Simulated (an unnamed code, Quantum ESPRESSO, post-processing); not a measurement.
# Band offsets of the CuI/MgSe(110) superlattice, 5 + 5 layers, a = 5.914 Å, part 7 of 8

Aim: valence and conduction offsets of the CuI/MgSe(110) superlattice, 5 + 5 layers, a = 5.914 Å from the line-up of mean potentials.

Quantum ESPRESSO 7.5; plane-wave DFT, LDA, GBRV ultrasoft pseudopotentials; cross-check by the unnamed code with PAW datasets.

So far. Step 3 (SCF with pw.x of bulk CuI): The run needed 19 iterations to bring the estimated error under 1e-07 Ry. Step 11 (Ground state of the superlattice): The run needed 25 iterations to bring the estimated error under 1e-07 Ry; the largest force on any atom, held or free, is 1.57 eV/Å.

## (13) Planar and running averages of the superlattice

ab.avg.in reads:

```
1
ab.pot.dat
1.0
200
3
7.9025124623
```

Run with:

```sh
OMP_NUM_THREADS=1 average.x < ab.avg.in > ab.avg.out
```

Numbers of over 12 decimals in the logs are rounded to 6 here.

The program printed:

```text
[banner, memory and clock lines left out]
Program AVERAGE v.7.5 starts

          URL

     Reading header from file  ab.pot.dat
     Reading data from file  ab.pot.dat
     Output written to file avg.dat

[...]
```

Numbers from this step:

* average.x's running mean in the CuI layers, on the run's own zero: 0.2423 eV
* slope of the running mean in the CuI layers: -7.80e-5 eV/Å
* mean potential by an exact Fourier window in the CuI layers, on the run's own zero: 0.2423 eV
* average.x's running mean in the MgSe layers, on the run's own zero: 2.709 eV
* slope of the running mean in the MgSe layers: -4.42e-5 eV/Å
* mean potential by an exact Fourier window in the MgSe layers, on the run's own zero: 2.709 eV

Electrostatic potential energy of an electron; zero at the Fermi level; window 4.1818 Å. Potential energy, running mean against z:

z (Å), potential energy, running mean (eV) and a bar from the least value:
```
      0.0      -5.18 ########
      0.5      -5.58 ###
      1.0      -5.75 #
      1.5      -5.78 
      2.0      -5.79 
      2.5      -5.80 
      3.0      -5.80 
      3.5      -5.79 
      4.0      -5.79 
      4.5      -5.79 
      5.0      -5.79 
      5.5      -5.80 
      6.0      -5.79 
      6.5      -5.79 
      7.0      -5.78 
      7.5      -5.73 #
      8.0      -5.48 ####
      8.5      -5.05 #########
      9.0      -4.69 #############
      9.5      -4.53 ###############
     10.0      -4.31 ##################
     10.5      -3.90 #######################
     11.0      -3.51 ############################
     11.5      -3.36 ##############################
     12.0      -3.33 ##############################
     12.5      -3.32 ##############################
     13.0      -3.32 ##############################
     13.5      -3.33 ##############################
     14.0      -3.33 ##############################
     14.5      -3.33 ##############################
     15.0      -3.33 ##############################
     15.5      -3.33 ##############################
     16.0      -3.32 ##############################
     16.5      -3.32 ##############################
     17.0      -3.32 ##############################
     17.5      -3.34 ##############################
     18.0      -3.40 #############################
     18.5      -3.66 ##########################
     19.0      -4.10 #####################
     19.5      -4.44 ################
     20.0      -4.59 ###############
     20.5      -4.83 ############
```

## (14) Projections on atomic orbitals

Projections on atomic orbitals tell which layers and orbitals hold the states near the zero of energy.

pdos.in reads:

```
&projwfc
  prefix = 'ab'
  outdir = './out'
  filpdos = 'pdos'
  Emin = 3.037
  Emax = 10.037
  DeltaE = 0.05
  ngauss = 0
  degauss = 0.006
/
```

Run with:

```sh
OMP_NUM_THREADS=1 mpirun -n 4 projwfc.x -in pdos.in > pdos.out
```

The program printed:

```text
[banner, memory and clock lines left out]
Program PROJWFC v.7.5 starts

          URL

     ./out/ab.save/

     IMPORTANT: XC functional enforced from input :
     Exchange-correlation= PZ
                           (   1   1   0   0   0   0   0)
     Any further DFT definition will be discarded
     Please, verify this is what you really want

     Check: negative core charge=   -0.000002

     Gaussian broadening (read from input): ngauss,degauss=   0    0.006000

     Calling projwave ....
     one sub-group per band group will be used

     linear algebra parallelized on   4 procs

  Problem Sizes
  natomwfc =          130
  nx       =           65
  nbnd     =          126
  nkstot   =           20
  npwx     =         3792
  nkb      =          365

     Atomic states used for projection
     (read from pseudopotential files):

     state #   1: atom   1 (Cu ), wfc  1 (l=0 m= 1)
     state #   2: atom   1 (Cu ), wfc  2 (l=1 m= 1)
     state #   3: atom   1 (Cu ), wfc  2 (l=1 m= 2)
     state #   4: atom   1 (Cu ), wfc  2 (l=1 m= 3)
     state #   5: atom   1 (Cu ), wfc  3 (l=2 m= 1)
     state #   6: atom   1 (Cu ), wfc  3 (l=2 m= 2)
     state #   7: atom   1 (Cu ), wfc  3 (l=2 m= 3)
     state #   8: atom   1 (Cu ), wfc  3 (l=2 m= 4)
     state #   9: atom   1 (Cu ), wfc  3 (l=2 m= 5)
     state #  10: atom   1 (Cu ), wfc  4 (l=0 m= 1)
     state #  11: atom   1 (Cu ), wfc  5 (l=1 m= 1)
     state #  12: atom   1 (Cu ), wfc  5 (l=1 m= 2)
     state #  13: atom   1 (Cu ), wfc  5 (l=1 m= 3)
     state #  14: atom   2 (I  ), wfc  1 (l=0 m= 1)
     state #  15: atom   2 (I  ), wfc  2 (l=1 m= 1)
     state #  16: atom   2 (I  ), wfc  2 (l=1 m= 2)
     state #  17: atom   2 (I  ), wfc  2 (l=1 m= 3)
     state #  18: atom   3 (Cu ), wfc  1 (l=0 m= 1)
     state #  19: atom   3 (Cu ), wfc  2 (l=1 m= 1)
     state #  20: atom   3 (Cu ), wfc  2 (l=1 m= 2)
     state #  21: atom   3 (Cu ), wfc  2 (l=1 m= 3)
     state #  22: atom   3 (Cu ), wfc  3 (l=2 m= 1)
     state #  23: atom   3 (Cu ), wfc  3 (l=2 m= 2)
     state #  24: atom   3 (Cu ), wfc  3 (l=2 m= 3)
     state #  25: atom   3 (Cu ), wfc  3 (l=2 m= 4)
     state #  26: atom   3 (Cu ), wfc  3 (l=2 m= 5)
     state #  27: atom   3 (Cu ), wfc  4 (l=0 m= 1)
     state #  28: atom   3 (Cu ), wfc  5 (l=1 m= 1)
     state #  29: atom   3 (Cu ), wfc  5 (l=1 m= 2)
     state #  30: atom   3 (Cu ), wfc  5 (l=1 m= 3)
     state #  31: atom   4 (I  ), wfc  1 (l=0 m= 1)
     state #  32: atom   4 (I  ), wfc  2 (l=1 m= 1)
     state #  33: atom   4 (I  ), wfc  2 (l=1 m= 2)
     state #  34: atom   4 (I  ), wfc  2 (l=1 m= 3)
     state #  35: atom   5 (Cu ), wfc  1 (l=0 m= 1)
     state #  36: atom   5 (Cu ), wfc  2 (l=1 m= 1)
     state #  37: atom   5 (Cu ), wfc  2 (l=1 m= 2)
     state #  38: atom   5 (Cu ), wfc  2 (l=1 m= 3)
     state #  39: atom   5 (Cu ), wfc  3 (l=2 m= 1)
     state #  40: atom   5 (Cu ), wfc  3 (l=2 m= 2)
     state #  41: atom   5 (Cu ), wfc  3 (l=2 m= 3)
     state #  42: atom   5 (Cu ), wfc  3 (l=2 m= 4)
     state #  43: atom   5 (Cu ), wfc  3 (l=2 m= 5)
     state #  44: atom   5 (Cu ), wfc  4 (l=0 m= 1)
     state #  45: atom   5 (Cu ), wfc  5 (l=1 m= 1)
     state #  46: atom   5 (Cu ), wfc  5 (l=1 m= 2)
     state #  47: atom   5 (Cu ), wfc  5 (l=1 m= 3)
     state #  48: atom   6 (I  ), wfc  1 (l=0 m= 1)
     state #  49: atom   6 (I  ), wfc  2 (l=1 m= 1)
     state #  50: atom   6 (I  ), wfc  2 (l=1 m= 2)
     state #  51: atom   6 (I  ), wfc  2 (l=1 m= 3)
     state #  52: atom   7 (Cu ), wfc  1 (l=0 m= 1)
     state #  53: atom   7 (Cu ), wfc  2 (l=1 m= 1)
     state #  54: atom   7 (Cu ), wfc  2 (l=1 m= 2)
     state #  55: atom   7 (Cu ), wfc  2 (l=1 m= 3)
     state #  56: atom   7 (Cu ), wfc  3 (l=2 m= 1)
     state #  57: atom   7 (Cu ), wfc  3 (l=2 m= 2)
     state #  58: atom   7 (Cu ), wfc  3 (l=2 m= 3)
     state #  59: atom   7 (Cu ), wfc  3 (l=2 m= 4)
     state #  60: atom   7 (Cu ), wfc  3 (l=2 m= 5)
     state #  61: atom   7 (Cu ), wfc  4 (l=0 m= 1)
     state #  62: atom   7 (Cu ), wfc  5 (l=1 m= 1)
     state #  63: atom   7 (Cu ), wfc  5 (l=1 m= 2)
     state #  64: atom   7 (Cu ), wfc  5 (l=1 m= 3)
     state #  65: atom   8 (I  ), wfc  1 (l=0 m= 1)
     state #  66: atom   8 (I  ), wfc  2 (l=1 m= 1)
     state #  67: atom   8 (I  ), wfc  2 (l=1 m= 2)
     state #  68: atom   8 (I  ), wfc  2 (l=1 m= 3)
     state #  69: atom   9 (Cu ), wfc  1 (l=0 m= 1)
     state #  70: atom   9 (Cu ), wfc  2 (l=1 m= 1)
     state #  71: atom   9 (Cu ), wfc  2 (l=1 m= 2)
     state #  72: atom   9 (Cu ), wfc  2 (l=1 m= 3)
     state #  73: atom   9 (Cu ), wfc  3 (l=2 m= 1)
     state #  74: atom   9 (Cu ), wfc  3 (l=2 m= 2)
     state #  75: atom   9 (Cu ), wfc  3 (l=2 m= 3)
     state #  76: atom   9 (Cu ), wfc  3 (l=2 m= 4)
     state #  77: atom   9 (Cu ), wfc  3 (l=2 m= 5)
     state #  78: atom   9 (Cu ), wfc  4 (l=0 m= 1)
     state #  79: atom   9 (Cu ), wfc  5 (l=1 m= 1)
     state #  80: atom   9 (Cu ), wfc  5 (l=1 m= 2)
     state #  81: atom   9 (Cu ), wfc  5 (l=1 m= 3)
     state #  82: atom  10 (I  ), wfc  1 (l=0 m= 1)
     state #  83: atom  10 (I  ), wfc  2 (l=1 m= 1)
     state #  84: atom  10 (I  ), wfc  2 (l=1 m= 2)
     state #  85: atom  10 (I  ), wfc  2 (l=1 m= 3)
     state #  86: atom  11 (Mg ), wfc  1 (l=0 m= 1)
     state #  87: atom  11 (Mg ), wfc  2 (l=1 m= 1)
     state #  88: atom  11 (Mg ), wfc  2 (l=1 m= 2)
     state #  89: atom  11 (Mg ), wfc  2 (l=1 m= 3)
     state #  90: atom  11 (Mg ), wfc  3 (l=0 m= 1)
     state #  91: atom  12 (Se ), wfc  1 (l=0 m= 1)
     state #  92: atom  12 (Se ), wfc  2 (l=1 m= 1)
     state #  93: atom  12 (Se ), wfc  2 (l=1 m= 2)
     state #  94: atom  12 (Se ), wfc  2 (l=1 m= 3)
     state #  95: atom  13 (Mg ), wfc  1 (l=0 m= 1)
     state #  96: atom  13 (Mg ), wfc  2 (l=1 m= 1)
     state #  97: atom  13 (Mg ), wfc  2 (l=1 m= 2)
     state #  98: atom  13 (Mg ), wfc  2 (l=1 m= 3)
     state #  99: atom  13 (Mg ), wfc  3 (l=0 m= 1)
     state # 100: atom  14 (Se ), wfc  1 (l=0 m= 1)
     state # 101: atom  14 (Se ), wfc  2 (l=1 m= 1)
     state # 102: atom  14 (Se ), wfc  2 (l=1 m= 2)
     state # 103: atom  14 (Se ), wfc  2 (l=1 m= 3)
     state # 104: atom  15 (Mg ), wfc  1 (l=0 m= 1)
     state # 105: atom  15 (Mg ), wfc  2 (l=1 m= 1)
     state # 106: atom  15 (Mg ), wfc  2 (l=1 m= 2)
     state # 107: atom  15 (Mg ), wfc  2 (l=1 m= 3)
     state # 108: atom  15 (Mg ), wfc  3 (l=0 m= 1)
     state # 109: atom  16 (Se ), wfc  1 (l=0 m= 1)
     state # 110: atom  16 (Se ), wfc  2 (l=1 m= 1)
     state # 111: atom  16 (Se ), wfc  2 (l=1 m= 2)
     state # 112: atom  16 (Se ), wfc  2 (l=1 m= 3)
     state # 113: atom  17 (Mg ), wfc  1 (l=0 m= 1)
     state # 114: atom  17 (Mg ), wfc  2 (l=1 m= 1)
     state # 115: atom  17 (Mg ), wfc  2 (l=1 m= 2)
     state # 116: atom  17 (Mg ), wfc  2 (l=1 m= 3)
     state # 117: atom  17 (Mg ), wfc  3 (l=0 m= 1)
     state # 118: atom  18 (Se ), wfc  1 (l=0 m= 1)
     state # 119: atom  18 (Se ), wfc  2 (l=1 m= 1)
     state # 120: atom  18 (Se ), wfc  2 (l=1 m= 2)
     state # 121: atom  18 (Se ), wfc  2 (l=1 m= 3)
     state # 122: atom  19 (Mg ), wfc  1 (l=0 m= 1)
     state # 123: atom  19 (Mg ), wfc  2 (l=1 m= 1)
     state # 124: atom  19 (Mg ), wfc  2 (l=1 m= 2)
     state # 125: atom  19 (Mg ), wfc  2 (l=1 m= 3)
     state # 126: atom  19 (Mg ), wfc  3 (l=0 m= 1)
     state # 127: atom  20 (Se ), wfc  1 (l=0 m= 1)
     state # 128: atom  20 (Se ), wfc  2 (l=1 m= 1)
     state # 129: atom  20 (Se ), wfc  2 (l=1 m= 2)
     state # 130: atom  20 (Se ), wfc  2 (l=1 m= 3)

[... projections of each state ...]
Lowdin Charges:

     Atom #   1: total charge =  19.4019, s =  2.5891,
     Atom #   1: total charge =  19.4019, p =  7.1930, pz=  2.4087, px=  2.4026, py=  2.3817,
     Atom #   1: total charge =  19.4019, d =  9.6198, dz2=  1.9262, dxz=  1.9178, dyz=  1.9292, dx2-y2=  1.9226, dxy=  1.9241,
     Atom #   2: total charge =   6.6043, s =  1.7074,
     Atom #   2: total charge =   6.6043, p =  4.8969, pz=  1.6774, px=  1.6336, py=  1.5859,
     Atom #   2: total charge =   6.6043, d =  0.0000, dz2=  0.0000, dxz=  0.0000, dyz=  0.0000, dx2-y2=  0.0000, dxy=  0.0000,
     Atom #   3: total charge =  19.4555, s =  2.6035,
     Atom #   3: total charge =  19.4555, p =  7.2329, pz=  2.4146, px=  2.4054, py=  2.4129,
     Atom #   3: total charge =  19.4555, d =  9.6191, dz2=  1.9233, dxz=  1.9213, dyz=  1.9272, dx2-y2=  1.9258, dxy=  1.9215,
     Atom #   4: total charge =   6.2802, s =  1.6522,
     Atom #   4: total charge =   6.2802, p =  4.6280, pz=  1.5464, px=  1.5405, py=  1.5411,
     Atom #   4: total charge =   6.2802, d =  0.0000, dz2=  0.0000, dxz=  0.0000, dyz=  0.0000, dx2-y2=  0.0000, dxy=  0.0000,
     Atom #   5: total charge =  19.4603, s =  2.6067,
     Atom #   5: total charge =  19.4603, p =  7.2363, pz=  2.4134, px=  2.4129, py=  2.4100,
     Atom #   5: total charge =  19.4603, d =  9.6173, dz2=  1.9226, dxz=  1.9220, dyz=  1.9263, dx2-y2=  1.9250, dxy=  1.9213,
     Atom #   6: total charge =   6.2797, s =  1.6520,
     Atom #   6: total charge =   6.2797, p =  4.6277, pz=  1.5408, px=  1.5430, py=  1.5439,
     Atom #   6: total charge =   6.2797, d =  0.0000, dz2=  0.0000, dxz=  0.0000, dyz=  0.0000, dx2-y2=  0.0000, dxy=  0.0000,
     Atom #   7: total charge =  19.4555, s =  2.6035,
     Atom #   7: total charge =  19.4555, p =  7.2329, pz=  2.4146, px=  2.4054, py=  2.4129,
     Atom #   7: total charge =  19.4555, d =  9.6192, dz2=  1.9233, dxz=  1.9213, dyz=  1.9272, dx2-y2=  1.9259, dxy=  1.9215,
     Atom #   8: total charge =   6.2802, s =  1.6522,
     Atom #   8: total charge =   6.2802, p =  4.6280, pz=  1.5464, px=  1.5405, py=  1.5411,
     Atom #   8: total charge =   6.2802, d =  0.0000, dz2=  0.0000, dxz=  0.0000, dyz=  0.0000, dx2-y2=  0.0000, dxy=  0.0000,
     Atom #   9: total charge =  19.4018, s =  2.5891,
     Atom #   9: total charge =  19.4018, p =  7.1930, pz=  2.4087, px=  2.4026, py=  2.3817,
     Atom #   9: total charge =  19.4018, d =  9.6197, dz2=  1.9262, dxz=  1.9178, dyz=  1.9292, dx2-y2=  1.9225, dxy=  1.9240,
     Atom #  10: total charge =   6.6043, s =  1.7074,
     Atom #  10: total charge =   6.6043, p =  4.8969, pz=  1.6774, px=  1.6336, py=  1.5859,
     Atom #  10: total charge =   6.6043, d =  0.0000, dz2=  0.0000, dxz=  0.0000, dyz=  0.0000, dx2-y2=  0.0000, dxy=  0.0000,
     Atom #  11: total charge =   8.6425, s =  2.6429,
     Atom #  11: total charge =   8.6425, p =  5.9996, pz=  1.9999, px=  1.9999, py=  1.9999,
     Atom #  11: total charge =   8.6425, d =  0.0000, dz2=  0.0000, dxz=  0.0000, dyz=  0.0000, dx2-y2=  0.0000, dxy=  0.0000,
     Atom #  12: total charge =   6.9245, s =  1.8136,
     Atom #  12: total charge =   6.9245, p =  5.1109, pz=  1.6564, px=  1.7010, py=  1.7536,
     Atom #  12: total charge =   6.9245, d =  0.0000, dz2=  0.0000, dxz=  0.0000, dyz=  0.0000, dx2-y2=  0.0000, dxy=  0.0000,
     Atom #  13: total charge =   8.6354, s =  2.6357,
     Atom #  13: total charge =   8.6354, p =  5.9997, pz=  1.9999, px=  1.9999, py=  1.9999,
     Atom #  13: total charge =   8.6354, d =  0.0000, dz2=  0.0000, dxz=  0.0000, dyz=  0.0000, dx2-y2=  0.0000, dxy=  0.0000,
     Atom #  14: total charge =   7.2256, s =  1.8686,
     Atom #  14: total charge =   7.2256, p =  5.3570, pz=  1.7834, px=  1.7867, py=  1.7869,
     Atom #  14: total charge =   7.2256, d =  0.0000, dz2=  0.0000, dxz=  0.0000, dyz=  0.0000, dx2-y2=  0.0000, dxy=  0.0000,
     Atom #  15: total charge =   8.6342, s =  2.6345,
     Atom #  15: total charge =   8.6342, p =  5.9997, pz=  1.9999, px=  1.9999, py=  1.9999,
     Atom #  15: total charge =   8.6342, d =  0.0000, dz2=  0.0000, dxz=  0.0000, dyz=  0.0000, dx2-y2=  0.0000, dxy=  0.0000,
     Atom #  16: total charge =   7.2271, s =  1.8687,
     Atom #  16: total charge =   7.2271, p =  5.3583, pz=  1.7872, px=  1.7852, py=  1.7858,
     Atom #  16: total charge =   7.2271, d =  0.0000, dz2=  0.0000, dxz=  0.0000, dyz=  0.0000, dx2-y2=  0.0000, dxy=  0.0000,
     Atom #  17: total charge =   8.6354, s =  2.6357,
     Atom #  17: total charge =   8.6354, p =  5.9997, pz=  1.9999, px=  1.9999, py=  1.9999,
     Atom #  17: total charge =   8.6354, d =  0.0000, dz2=  0.0000, dxz=  0.0000, dyz=  0.0000, dx2-y2=  0.0000, dxy=  0.0000,
     Atom #  18: total charge =   7.2256, s =  1.8686,
     Atom #  18: total charge =   7.2256, p =  5.3570, pz=  1.7834, px=  1.7867, py=  1.7869,
     Atom #  18: total charge =   7.2256, d =  0.0000, dz2=  0.0000, dxz=  0.0000, dyz=  0.0000, dx2-y2=  0.0000, dxy=  0.0000,
     Atom #  19: total charge =   8.6425, s =  2.6429,
     Atom #  19: total charge =   8.6425, p =  5.9996, pz=  1.9999, px=  1.9999, py=  1.9999,
     Atom #  19: total charge =   8.6425, d =  0.0000, dz2=  0.0000, dxz=  0.0000, dyz=  0.0000, dx2-y2=  0.0000, dxy=  0.0000,
     Atom #  20: total charge =   6.9245, s =  1.8136,
     Atom #  20: total charge =   6.9245, p =  5.1109, pz=  1.6564, px=  1.7010, py=  1.7536,
     Atom #  20: total charge =   6.9245, d =  0.0000, dz2=  0.0000, dxz=  0.0000, dyz=  0.0000, dx2-y2=  0.0000, dxy=  0.0000,
     Spilling Parameter:   0.0098
```

Read from the output:

```
spilling of the projection : 0.0098
```

Gaussian width 0.006 Ry; cut where the computed bands begin to run out. Density of states against energy, zero at the Fermi level; read off at these points:

| energy (eV) | density of states (states/eV a cell) |
| --- | --- |
| -2.80 | 66.3 |
| -2.75 | 82.4 |
| -2.60 | 49.1 |
| -2.40 | 46.8 |
| -2.20 | 32.6 |
| -2.00 | 34.3 |
| -1.80 | 23.9 |
| -1.60 | 18.7 |
| -1.40 | 17.6 |
| -1.20 | 14.3 |
| -1.00 | 6.24 |
| -0.80 | 4.84 |
| -0.60 | 0.431 |
| -0.40 | 0.00263 |
| -0.20 | 0 |
| 0.00 | 0 |
| 0.20 | 0 |
| 0.40 | 0 |
| 0.60 | 0.0117 |
| 0.80 | 0.187 |
| 1.00 | 0 |
| 1.20 | 0.103 |
| 1.40 | 0.586 |
| 1.60 | 1.10 |
| 1.80 | 2.34 |
| 2.00 | 5.84 |
| 2.20 | 8.64 |
| 2.40 | 10.9 |
| 2.60 | 12.5 |
| 2.80 | 16.7 |
| 2.85 | 17.6 |
| 3.00 | 16.8 |
| 3.20 | 16.0 |
| 3.40 | 13.1 |

Projected DOS an atom over height of the atomic layer and energy from the Fermi level. Columns are the atomic layers from the bottom up.

Ten even steps from '_' (0.00 states/eV) to '@' (5.08 states/eV), each cell a mean:
```
..........__________
..........__________
..........__________
..........__________
____________________
____________________
____________________
____________________
____________________
____________________
____________________
____________________
____________________
____________________
____________________
::......::__________
--::..::--..______..
==::--::==..______..
++--==--++....::....
**======**..::--::..
**@@@@@@**..--::--..
::######::::::..::::
```
Columns: height of the atomic layer (Å) from 0 to 18.8; rows upwards: energy from the Fermi level (eV) from -3.00 to 3.40.

Löwdin valence electrons by atom:

| atom | Löwdin valence electrons (e) |
| --- | --- |
| Cu1 | 19.4 |
| I2 | 6.6 |
| Cu3 | 19.5 |
| I4 | 6.3 |
| Cu5 | 19.5 |
| I6 | 6.3 |
| Cu7 | 19.5 |
| I8 | 6.3 |
| Cu9 | 19.4 |
| I10 | 6.6 |
| Mg11 | 8.6 |
| Se12 | 6.9 |
| Mg13 | 8.6 |
| Se14 | 7.2 |
| Mg15 | 8.6 |
| Se16 | 7.2 |
| Mg17 | 8.6 |
| Se18 | 7.2 |
| Mg19 | 8.6 |
| Se20 | 6.9 |

The atomic orbitals miss 1.0 % of the occupied states; for empty states the projections can miss much more.

## (15) The line-up

Each edge is taken over its own crystal's mean potential and then placed on the mean potential of those layers in the superlattice:

| crystal | valence top − mean (eV) | conduction bottom − mean (eV) | mean in the superlattice (eV) |
| --- | --- | --- | --- |
| CuI | 5.298 | 6.428 | 0.242 |
| MgSe | 1.753 | 4.203 | 2.709 |

Valence offset = (1.753 + 2.709) − (5.298 + 0.242) = -1.079 eV; conduction offset = 0.242 eV.

## (16) The same in the unnamed code of bulk CuI

As a check, the same structure is run in the unnamed code.

Level of this step: plane-wave DFT, LDA, unnamed-code PAW (unnamed code).

input.yaml reads:

```yaml
crystal:
  lattice:
    - [5.914, 0.0, 0.0]
    - [0.0, 4.1818295039, 0.0]
    - [0.0, 0.0, 4.1818295039]
  atoms:
    - { symbol: Cu, position: [0.0, 0.0, 0.0] }
    - { symbol: I, position: [0.25, 0.5, 0.0] }
    - { symbol: Cu, position: [0.5, 0.5, 0.5] }
    - { symbol: I, position: [0.75, 0.0, 0.5] }
kpoints:
  mp_grid: { grid: [6, 8, 8] }
hamiltonian:
  xc: lda
scf:
  occupations: { method: fermi_dirac, width: 0.02 }
  convergence: { dr2_threshold: 1.0e-08 }
output:
  eigenvalues: true
checkpoint:
  write: az.a.run
  compress: false
  write_wavefunctions: false
```

Run with:

```sh
dft run input.yaml --threads 4 --pin off --max-ram 16384MiB --backend cpu --events-out ev --progress --plain --runs-dir out
```

The program printed:

```text
[...]
Crystal: 4 atoms, lattice volume = 103.422 Å³
Basis set: ecut = 420 eV, 1963 PW (Γ)
Bands: 44, of which v1, the nominal top of the filled ones, is band 36 counted from 1 (35 counted from 0)
Symmetry: 16 space group operations
[...]
k-points: 60 of 384 (time reversal used)
[...]
SCF iter   1: F=—  HF=-27823.601434 eV  |F-HF|=—  |Δ(HF+E_count)|=         —  Δρ=1.10e-2  dr2=5.43e-2  ethr=1.77e-3  ⟨swp⟩=8.7  Hψ=11978  notcnv=0
[...]
SCF iter   3: F=—  HF=-27823.587549 eV  |F-HF|=—  |Δ(HF+E_count)|=   1.03e-2  Δρ=2.59e-3  dr2=3.09e-3  ethr=4.52e-5  ⟨swp⟩=2.0  Hψ=3660  notcnv=0  defer=112
automatic band count: iteration 3 solves 43 bands in place of 44: the levels show a gap, and the empty bands left out lie too high to hold charge; the band table lists the bands solved (type scf.n_extra_bands for more)
SCF iter   4: F=—  HF=-27823.587029 eV  |F-HF|=—  |Δ(HF+E_count)|=   5.20e-4  Δρ=3.47e-4  dr2=1.01e-4  ethr=4.29e-6  ⟨swp⟩=2.0  Hψ=3825  notcnv=0  defer=112
[...]
SCF iter   9: F=-27823.587045 eV  HF=-27823.587045 eV  |F-HF|=3.27e-10  |Δ(HF+E_count)|=  8.69e-10  Δρ=1.64e-6  dr2=2.61e-9  ethr=1.39e-11  ⟨swp⟩=8.1  Hψ=8159  notcnv=0
SCF 1 converged in 9 iterations: F = -27823.587045 eV  dr2 = 2.61e-9
[...]
SCF converged after 9 iterations
Free energy (F): -27823.587045 eV
[...]
Internal energy: -27823.587045 eV  (E = F + TS)
E sigma→0 (E₀):  -27823.587045 eV
Fermi energy:    9.487442 eV
[...]
--- Band table (eV; the first three rows and the last of 60) ---
  k-point 0: bands = [... 32 lower, 7.0887, 8.9044, 8.9044, 8.9044, 10.0461, 11.3663, 11.6948, 13.6960, ... 3 higher]
  k-point 1: bands = [... 32 lower, 7.1727, 8.3705, 8.6936, 8.8570, 10.6659, 11.5740, 12.2081, 13.5141, ... 3 higher]
  k-point 2: bands = [... 32 lower, 7.3938, 7.7423, 8.1588, 8.7044, 11.4909, 11.8440, 13.4559, 13.5931, ... 3 higher]
  k-point 59: bands = [... 32 lower, 6.9602, 6.9602, 7.3558, 7.3558, 13.4875, 13.4875, 13.6372, 13.6372, ... 3 higher]
```

The job ended after 5.2 s (4 threads; peak memory 0.48 GiB; 20 s of CPU time).

Read from the output:

* free energy: -27823.5870 eV
* Fermi energy: 9.487 eV
* gap by band count: 1.142 eV
* symmetry operations: 16

[end of part 7 of 8]

[Logs are printed without paths, hosts, clocks, repeated set-up lines and the standing remarks that a program may print on its own settings, such as how far it seeks lower states.]

[Hosts, paths, dates, database ids (printed as entryN), source tags and the programs' standing remarks are cut or masked in the printed files.]

[Maps of the electrostatic potential energy from the unnamed code leave out the sawtooth potential of an applied field or a dipole correction, so their vacuum need not be flat; planar profiles and work functions include it.]
